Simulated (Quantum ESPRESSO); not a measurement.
**Collinear magnetic orders of Fe2O3 (Hematite) with Quantum ESPRESSO**

Does Fe2O3 (Hematite) prefer parallel or opposed moments?

Calculated with Quantum ESPRESSO 7.5; LDA with U = 4.5 eV on Fe d (ortho-atomic projectors); plane waves with GBRV 1.5 LDA potentials, no spin-orbit coupling.

### Step 1. Set-up

Symmetry: R-3c, No. 167, trigonal system. Conventional cell: a = 5.038 Å, b = 5.038 Å, c = 13.772 Å, α = 90.00°, β = 90.00°, γ = 120.00°. Fe has 6 O at 1.95 to 2.12 Å nearest. Nearest to O lie 4 Fe at 1.95 to 2.12 Å. Farther neighbours and most contacts between anions are not listed.

The cell comes from the Crystallography Open Database.

### Step 2. Start 1: ferro ++++

The signs are those of the starting moments on the seeded atoms, the atoms that are given a moment.

Contents of pw.in:

```
&CONTROL
  calculation = 'scf'
  prefix = 'pwscf'
  outdir = './tmp'
  pseudo_dir = './pseudo'
  disk_io = 'nowf'
/
&SYSTEM
  ibrav = 0
  nat = 10
  ntyp = 2
  ecutwfc = 40
  ecutrho = 280
  nbnd = 72
  occupations = 'smearing'
  smearing = 'fd'
  degauss = 0.00367493
  nspin = 2
  starting_magnetization(1) = 0.25
  starting_magnetization(2) = 0
/
&ELECTRONS
  conv_thr = 2d-08
  electron_maxstep = 150
  mixing_beta = 0.3
/
ATOMIC_SPECIES
Fe     55.8450 fe_lda_v1.5.uspp.F.UPF
O      15.9990 o_lda_v1.2.uspp.F.UPF
CELL_PARAMETERS angstrom
   2.5190000000    1.4543453281    4.5906666667
  -2.5190000000    1.4543453281    4.5906666667
   0.0000000000   -2.9086906562    4.5906666667
ATOMIC_POSITIONS crystal
Fe      0.3553000000    0.3553000000    0.3553000000
Fe      0.1447000000    0.1447000000    0.1447000000
Fe      0.6447000000    0.6447000000    0.6447000000
Fe      0.8553000000    0.8553000000    0.8553000000
O       0.5559000000    0.9441000000    0.2500000000
O       0.2500000000    0.5559000000    0.9441000000
O       0.9441000000    0.2500000000    0.5559000000
O       0.4441000000    0.0559000000    0.7500000000
O       0.7500000000    0.4441000000    0.0559000000
O       0.0559000000    0.7500000000    0.4441000000
K_POINTS automatic
6 6 6 0 0 0
HUBBARD {ortho-atomic}
U Fe-3d 4.5000
```

The run is started by

```sh
$ OMP_NUM_THREADS=1 mpirun -n 4 pw.x -nk 4 -in pw.in > pw.out
```

Log:

```text
Program PWSCF v.7.5 starts

     Message from routine setup:
     using ibrav=0 with symmetry is DISCOURAGED, use correct ibrav instead

     K-points division:     npool     =       4
     Subspace diagonalization in iterative solution of the eigenvalue problem:

     G-vector sticks info
     --------------------
     sticks:   dense  smooth     PW     G-vecs:    dense   smooth      PW
     Sum        1937    1099    339                53915    23225    3907

     Using Slab Decomposition

     bravais-lattice index     =            0
     lattice parameter (alat)  =      10.2699  a.u.
     unit-cell volume          =     680.9564 (a.u.)^3
     number of atoms/cell      =           10
     number of atomic types    =            2
     number of electrons       =       100.00
     number of Kohn-Sham states=           72
     kinetic-energy cutoff     =      40.0000  Ry
     charge density cutoff     =     280.0000  Ry
     scf convergence threshold =      2.0E-08
     mixing beta               =       0.3000
     number of iterations used =            8  plain     mixing
     Exchange-correlation= SLA  PZ   NOGX NOGC
                           (   1   1   0   0   0   0   0)
     Hubbard projectors: ortho-atomic
     Hubbard parameters of DFT+U (Dudarev formulation) in eV:
     U(Fe-3d) =  4.5000

     Internal variables: lda_plus_u =T, lda_plus_u_kind = 0

     Internal variables: orbital_resolved =F, hub_pot_fix =F, apply_U = F

     celldm(1)=  10.269875  celldm(2)=   0.000000  celldm(3)=   0.000000
     celldm(4)=   0.000000  celldm(5)=   0.000000  celldm(6)=   0.000000

     crystal axes: (cart. coord. in units of alat)
               a(1) = (   0.463513   0.267609   0.844714 )
               a(2) = (  -0.463513   0.267609   0.844714 )
               a(3) = (   0.000000  -0.535219   0.844714 )

     reciprocal axes: (cart. coord. in units 2 pi/alat)
               b(1) = (  1.078719  0.622798  0.394611 )
               b(2) = ( -1.078719  0.622798  0.394611 )
               b(3) = ( -0.000000 -1.245597  0.394611 )

     PseudoPot. # 1 for Fe read from file:
     fe_lda_v1.5.uspp.F.UPF
     Pseudo is Ultrasoft + core correction, Zval = 16.0
     Generated by new atomic code, or converted to UPF format
     Using radial grid of  861 points,  6 beta functions with:
                l(1) =   0
                l(2) =   0
                l(3) =   1
                l(4) =   1
                l(5) =   2
                l(6) =   2
     Q(r) pseudized with  8 coefficients,  rinner =    1.000   1.000   1.000
                                                       1.000   1.000

     PseudoPot. # 2 for O  read from file:
     o_lda_v1.2.uspp.F.UPF
     Pseudo is Ultrasoft + core correction, Zval =  6.0
     Generated by new atomic code, or converted to UPF format
     Using radial grid of  737 points,  5 beta functions with:
                l(1) =   0
                l(2) =   0
                l(3) =   1
                l(4) =   1
                l(5) =   2
     Q(r) pseudized with  8 coefficients,  rinner =    0.900   0.900   0.900
                                                       0.900   0.900

     atomic species   valence    mass     pseudopotential
     Fe               16.00    55.84500     Fe( 1.00)
     O                 6.00    15.99900     O ( 1.00)

     Starting magnetic structure
     atomic species   magnetization
     Fe              0.250
     O               0.000

     12 Sym. Ops., with inversion, found ( 6 have fractional translation)

   Cartesian axes

     site n.     atom                  positions (alat units)
         1        Fe     tau(   1) = (  -0.0000000  -0.0000000   0.9003802  )
         2        Fe     tau(   2) = (  -0.0000000  -0.0000000   0.3666902  )
         3        Fe     tau(   3) = (   0.0000000  -0.0000000   1.6337605  )
         4        Fe     tau(   4) = (   0.0000000   0.0000000   2.1674505  )
         5        O      tau(   5) = (  -0.1799357   0.2676093   1.4782487  )
         6        O      tau(   6) = (  -0.1417886  -0.2896336   1.4782487  )
         7        O      tau(   7) = (   0.3217243   0.0220242   1.4782487  )
         8        O      tau(   8) = (   0.1799357  -0.2676093   1.0558919  )
         9        O      tau(   9) = (   0.1417886   0.2896336   1.0558919  )
        10        O      tau(  10) = (  -0.3217243  -0.0220242   1.0558919  )

     number of k points=    32  Fermi-Dirac smearing, width (Ry)=  0.0037
                       cart. coord. in units 2pi/alat
        k(    1) = (   0.0000000   0.0000000   0.0000000), wk =   0.0046296
        k(    2) = (  -0.0000000  -0.2075995   0.0657685), wk =   0.0277778
        k(    3) = (  -0.0000000  -0.4151989   0.1315370), wk =   0.0277778
        k(    4) = (   0.0000000   0.6227984  -0.1973055), wk =   0.0138889
        k(    5) = (  -0.1797864  -0.1037997   0.1315370), wk =   0.0277778
        [... 27 further k-points ...]

     Dense  grid:    53915 G-vectors     FFT dimensions: (  60,  60,  60)

     Smooth grid:    23225 G-vectors     FFT dimensions: (  48,  48,  48)

     Check: negative core charge=   -0.000041
     Generating pointlists ...
     new r_m :   0.1477 (alat units)  1.5167 (a.u.) for type    1
     new r_m :   0.1477 (alat units)  1.5167 (a.u.) for type    2

     Initial potential from superposition of free atoms

     starting charge      96.0000, renormalised to     100.0000

     STARTING HUBBARD OCCUPATIONS:

     =================== HUBBARD OCCUPATIONS ===================
     ------------------------ ATOM    1 ------------------------
     Tr[ns(  1)] (up, down, total) =   5.00000  0.00000  5.00000
     Atomic magnetic moment for atom   1 =   5.00000
     [... lines left out ...]
     ------------------------ ATOM    2 ------------------------
     Tr[ns(  2)] (up, down, total) =   5.00000  0.00000  5.00000
     Atomic magnetic moment for atom   2 =   5.00000
     [... lines left out ...]
     ------------------------ ATOM    3 ------------------------
     Tr[ns(  3)] (up, down, total) =   5.00000  0.00000  5.00000
     Atomic magnetic moment for atom   3 =   5.00000
     [... lines left out ...]
     ------------------------ ATOM    4 ------------------------
     Tr[ns(  4)] (up, down, total) =   5.00000  0.00000  5.00000
     Atomic magnetic moment for atom   4 =   5.00000
     [... lines left out ...]
     Number of occupied Hubbard levels =   20.0000

     Atomic wfc used for Hubbard projectors are orthogonalized

     Starting wfcs are   76 randomized atomic wfcs

     Self-consistent Calculation

     iteration #  1     ecut=    40.00 Ry     beta= 0.30
     Davidson diagonalization with overlap
     ethr =  1.00E-02,  avg # of iterations =  3.7

     =================== HUBBARD OCCUPATIONS ===================
     ------------------------ ATOM    1 ------------------------
     Tr[ns(  1)] (up, down, total) =   4.91954  0.24844  5.16798
     Atomic magnetic moment for atom   1 =   4.67110
     [... lines left out ...]
     ------------------------ ATOM    2 ------------------------
     Tr[ns(  2)] (up, down, total) =   4.91954  0.24844  5.16798
     Atomic magnetic moment for atom   2 =   4.67110
     [... lines left out ...]
     ------------------------ ATOM    3 ------------------------
     Tr[ns(  3)] (up, down, total) =   4.91954  0.24844  5.16798
     Atomic magnetic moment for atom   3 =   4.67110
     [... lines left out ...]
     ------------------------ ATOM    4 ------------------------
     Tr[ns(  4)] (up, down, total) =   4.91954  0.24844  5.16798
     Atomic magnetic moment for atom   4 =   4.67110
     [... lines left out ...]
     Number of occupied Hubbard levels =   20.6719

     total energy              =   -1193.53822093 Ry
     estimated scf accuracy    <       4.03027453 Ry

     total magnetization       =    20.00 Bohr mag/cell
     absolute magnetization    =    20.00 Bohr mag/cell

     iteration #  2     ecut=    40.00 Ry     beta= 0.30
     Davidson diagonalization with overlap
     ethr =  4.03E-03,  avg # of iterations =  1.5

     total energy              =   -1194.28836179 Ry
     estimated scf accuracy    <       0.25416158 Ry

     total magnetization       =    19.99 Bohr mag/cell
     absolute magnetization    =    19.99 Bohr mag/cell

     iteration #  3     ecut=    40.00 Ry     beta= 0.30
     Davidson diagonalization with overlap
     ethr =  2.54E-04,  avg # of iterations =  2.9

     total energy              =   -1194.32985889 Ry
     estimated scf accuracy    <       0.09133513 Ry

     total magnetization       =    20.00 Bohr mag/cell
     absolute magnetization    =    20.00 Bohr mag/cell

     [... further iterations left out ...]

     iteration #  8     ecut=    40.00 Ry     beta= 0.30
     Davidson diagonalization with overlap
     ethr =  1.88E-07,  avg # of iterations =  1.5

     total energy              =   -1194.34636074 Ry
     estimated scf accuracy    <       0.00001505 Ry

     total magnetization       =    20.00 Bohr mag/cell
     absolute magnetization    =    20.00 Bohr mag/cell

     iteration #  9     ecut=    40.00 Ry     beta= 0.30
     Davidson diagonalization with overlap
     ethr =  1.51E-08,  avg # of iterations =  2.0

     total energy              =   -1194.34636134 Ry
     estimated scf accuracy    <       0.00000538 Ry

     total magnetization       =    20.00 Bohr mag/cell
     absolute magnetization    =    20.00 Bohr mag/cell

     iteration # 10     ecut=    40.00 Ry     beta= 0.30
     Davidson diagonalization with overlap
     ethr =  5.38E-09,  avg # of iterations =  1.5

     total energy              =   -1194.34636262 Ry
     estimated scf accuracy    <       0.00000069 Ry

     total magnetization       =    20.00 Bohr mag/cell
     absolute magnetization    =    20.00 Bohr mag/cell

     iteration # 11     ecut=    40.00 Ry     beta= 0.30
     Davidson diagonalization with overlap
     ethr =  6.89E-10,  avg # of iterations =  1.0

     Magnetic moment per site  (integrated on atomic sphere of radius R)
     atom   1 (R=0.148)  charge= 12.8562  magn=  3.9367
     atom   2 (R=0.148)  charge= 12.8562  magn=  3.9367
     atom   3 (R=0.148)  charge= 12.8562  magn=  3.9367
     atom   4 (R=0.148)  charge= 12.8562  magn=  3.9367
     atom   5 (R=0.148)  charge=  5.3799  magn=  0.3940
     atom   6 (R=0.148)  charge=  5.3799  magn=  0.3940
     atom   7 (R=0.148)  charge=  5.3799  magn=  0.3940
     atom   8 (R=0.148)  charge=  5.3799  magn=  0.3940
     atom   9 (R=0.148)  charge=  5.3799  magn=  0.3940
     atom  10 (R=0.148)  charge=  5.3799  magn=  0.3940

     End of self-consistent calculation

     =================== HUBBARD OCCUPATIONS ===================
     ------------------------ ATOM    1 ------------------------
     Tr[ns(  1)] (up, down, total) =   4.98202  0.70577  5.68779
     Atomic magnetic moment for atom   1 =   4.27626
     [... lines left out ...]
     ------------------------ ATOM    2 ------------------------
     Tr[ns(  2)] (up, down, total) =   4.98202  0.70577  5.68779
     Atomic magnetic moment for atom   2 =   4.27626
     [... lines left out ...]
     ------------------------ ATOM    3 ------------------------
     Tr[ns(  3)] (up, down, total) =   4.98202  0.70577  5.68779
     Atomic magnetic moment for atom   3 =   4.27626
     [... lines left out ...]
     ------------------------ ATOM    4 ------------------------
     Tr[ns(  4)] (up, down, total) =   4.98202  0.70577  5.68779
     Atomic magnetic moment for atom   4 =   4.27626
     [... lines left out ...]
     Number of occupied Hubbard levels =   22.7512

     [... lines left out ...]
     the Fermi energy is    11.1737 ev

!    total energy              =   -1194.34636274 Ry
     estimated scf accuracy    <          4.0E-09 Ry
     smearing contrib. (-TS)   =      -0.00000059 Ry
     internal energy E=F+TS    =   -1194.34636215 Ry

     The total energy is F=E-TS. E is the sum of the following terms:
     one-electron contribution =    -643.19628441 Ry
     hartree contribution      =     368.46765241 Ry
     xc contribution           =    -158.54431064 Ry
     ewald contribution        =    -761.46415663 Ry
     Hubbard energy            =       0.39073713 Ry

     total magnetization       =    20.00 Bohr mag/cell
     absolute magnetization    =    20.00 Bohr mag/cell

     convergence has been achieved in  11 iterations

=------------------------------------------------------------------------------=
   JOB DONE.
=------------------------------------------------------------------------------=
```

It took 80 s on 4 MPI ranks of Intel Xeon Platinum 8488C (Sapphire Rapids), shared host; peak memory 0.77 GiB; 5.3 min of CPU time.

Spin moment in the atom's sphere by atom:

| atom | spin moment in the atom's sphere (μB) |
| --- | --- |
| Fe1 | 3.94 |
| Fe2 | 3.94 |
| Fe3 | 3.94 |
| Fe4 | 3.94 |
| O5 | 0.39 |
| O6 | 0.39 |
| O7 | 0.39 |
| O8 | 0.39 |
| O9 | 0.39 |
| O10 | 0.39 |

Numbers from this step:

| Property | Result |
| --- | --- |
| smearing term TS | 7.97e-6 eV |
| magnetization | 20 μB |
| absolute magnetization | 20 μB |
| final state | ferromagnetic |

Spin density in the ac plane of the conventional cell at fractional y = 0.000, with atoms of Fe and O within 0.2 Å of it.

Values in units of 1e0 e/Å³, 24 rows by 14 columns, each cell a mean:
```
0.0 0.0 0.0 0.0 0.0 0.0 0.0 0.0 0.0 0.1 0.0 0.0 0.0 0.0
0.1 0.1 0.0 0.0 0.0 0.0 0.0 0.1 0.3 0.6 0.3 0.0 0.0 0.1
3.1 1.1 0.2 0.0 0.0 0.0 0.0 0.1 0.3 0.4 0.2 0.0 0.4 2.2
7.9 2.5 0.3 0.0 0.0 0.0 0.0 0.0 0.0 0.0 0.0 0.1 1.0 5.7
1.2 0.4 0.1 0.0 0.1 0.0 0.0 0.0 0.0 0.0 0.0 0.0 0.2 0.9
0.0 0.0 0.1 0.4 0.6 0.3 0.1 0.0 0.0 0.0 0.0 0.0 0.0 0.0
0.1 0.0 0.0 0.2 0.4 0.2 0.0 0.0 0.0 0.0 0.0 0.0 0.0 0.1
2.8 0.9 0.1 0.0 0.0 0.0 0.0 0.0 0.0 0.0 0.0 0.1 0.4 2.0
8.1 2.6 0.4 0.1 0.0 0.0 0.0 0.0 0.0 0.1 0.0 0.1 1.0 5.8
1.4 0.5 0.1 0.0 0.0 0.0 0.0 0.1 0.4 0.6 0.2 0.0 0.2 1.0
0.1 0.0 0.0 0.0 0.0 0.0 0.0 0.1 0.2 0.4 0.2 0.0 0.0 0.0
0.0 0.0 0.0 0.0 0.0 0.0 0.0 0.0 0.0 0.0 0.0 0.0 0.0 0.0
0.0 0.0 0.0 0.0 0.1 0.1 0.0 0.0 0.0 0.0 0.0 0.0 0.0 0.0
0.1 0.1 0.0 0.1 0.5 0.5 0.2 0.0 0.0 0.0 0.0 0.0 0.0 0.1
3.1 1.0 0.1 0.1 0.3 0.4 0.1 0.0 0.0 0.0 0.0 0.1 0.5 2.2
7.9 2.7 0.3 0.0 0.0 0.0 0.0 0.0 0.0 0.0 0.0 0.1 1.0 5.5
1.2 0.5 0.1 0.0 0.0 0.0 0.0 0.0 0.0 0.1 0.1 0.0 0.2 0.8
0.0 0.0 0.0 0.0 0.0 0.0 0.0 0.0 0.2 0.6 0.5 0.2 0.0 0.0
0.1 0.1 0.0 0.0 0.0 0.0 0.0 0.0 0.1 0.4 0.4 0.1 0.0 0.1
2.8 1.0 0.2 0.0 0.0 0.0 0.0 0.0 0.0 0.0 0.0 0.1 0.4 1.9
8.1 2.7 0.3 0.0 0.1 0.1 0.0 0.0 0.0 0.0 0.0 0.1 1.0 5.7
1.4 0.5 0.1 0.1 0.5 0.5 0.2 0.0 0.0 0.0 0.0 0.1 0.3 1.0
0.1 0.0 0.0 0.1 0.3 0.4 0.1 0.0 0.0 0.0 0.0 0.0 0.0 0.0
0.0 0.0 0.0 0.0 0.0 0.0 0.0 0.0 0.0 0.0 0.0 0.0 0.0 0.0
```
Columns run along a (5.0 Å), rows up along c (13.8 Å), edges of the conventional cell, whose origin can differ from the input's. Atoms in or near the plane, at fractional coordinates: Fe at (0.00, 0.86), Fe at (0.00, 0.64), Fe at (0.00, 0.14), Fe at (0.00, 0.36), O at (0.31, 0.75), O at (0.33, 0.42), O at (0.36, 0.08), O at (0.69, 0.25), O at (0.67, 0.58), O at (0.64, 0.92).

Valence density in the ac plane of the conventional cell at fractional y = 0.000, with atoms of Fe and O within 0.2 Å of it. It is the smooth field of the valence electrons, not physical close to the nuclei.

Values in e/Å³, 24 rows by 14 columns, each cell a mean:
```
 0  0  0  0  0  0  0  0  1  1  1  0  0  0
 0  0  0  0  0  0  0  1  4  6  3  1  0  0
10  3  0  0  0  0  0  1  3  4  2  1  2  8
22  9  1  0  0  0  0  0  0  0  0  0  3 18
 4  1  1  1  1  1  0  0  0  0  0  0  1  3
 0  0  1  4  6  4  1  0  0  0  0  0  0  0
 0  0  1  3  5  3  1  0  0  0  0  0  0  0
 9  3  1  0  1  0  0  0  0  0  0  0  1  7
22  9  1  0  0  0  0  0  1  1  1  1  3 19
 5  2  0  0  0  0  0  1  4  6  3  1  1  3
 0  0  0  0  0  0  0  1  3  4  2  1  0  0
 0  0  0  0  0  0  0  0  0  1  0  0  0  0
 0  0  0  0  1  1  1  0  0  0  0  0  0  0
 0  0  0  2  5  5  2  0  0  0  0  0  0  0
10  4  1  2  4  4  2  0  0  0  0  0  1  8
22  9  1  0  0  0  0  0  0  0  0  0  3 18
 4  1  0  0  0  0  0  0  1  1  1  1  1  3
 0  0  0  0  0  0  0  1  2  6  5  2  1  0
 0  0  0  0  0  0  0  0  2  4  4  2  0  0
 9  3  0  0  0  0  0  0  0  0  1  0  1  7
22 10  1  1  1  1  1  0  0  0  0  0  3 19
 5  2  1  2  5  5  2  0  0  0  0  0  1  3
 0  0  0  1  4  4  2  0  0  0  0  0  0  0
 0  0  0  0  0  1  0  0  0  0  0  0  0  0
```
Columns run along a (5.0 Å), rows up along c (13.8 Å), edges of the conventional cell, whose origin can differ from the input's. Atoms in or near the plane, at fractional coordinates: Fe at (0.00, 0.86), Fe at (0.00, 0.64), Fe at (0.00, 0.14), Fe at (0.00, 0.36), O at (0.31, 0.75), O at (0.33, 0.42), O at (0.36, 0.08), O at (0.69, 0.25), O at (0.67, 0.58), O at (0.64, 0.92).

[end of part 1 of 3]

[Logs and program files are shortened in this print: banners, set-up blocks, solver, clock and traceback lines can be left out without a mark of their own.]

[Logs are printed without paths, hosts, clocks, repeated set-up lines and the standing remarks that a program may print on its own settings, such as how far it seeks lower states.]

[Hosts, paths, dates, database ids (printed as entryN), source tags and the programs' standing remarks are cut or masked in the printed files.]

[Where a cell is said to come from a database of computed structures, the database is the Materials Project.]
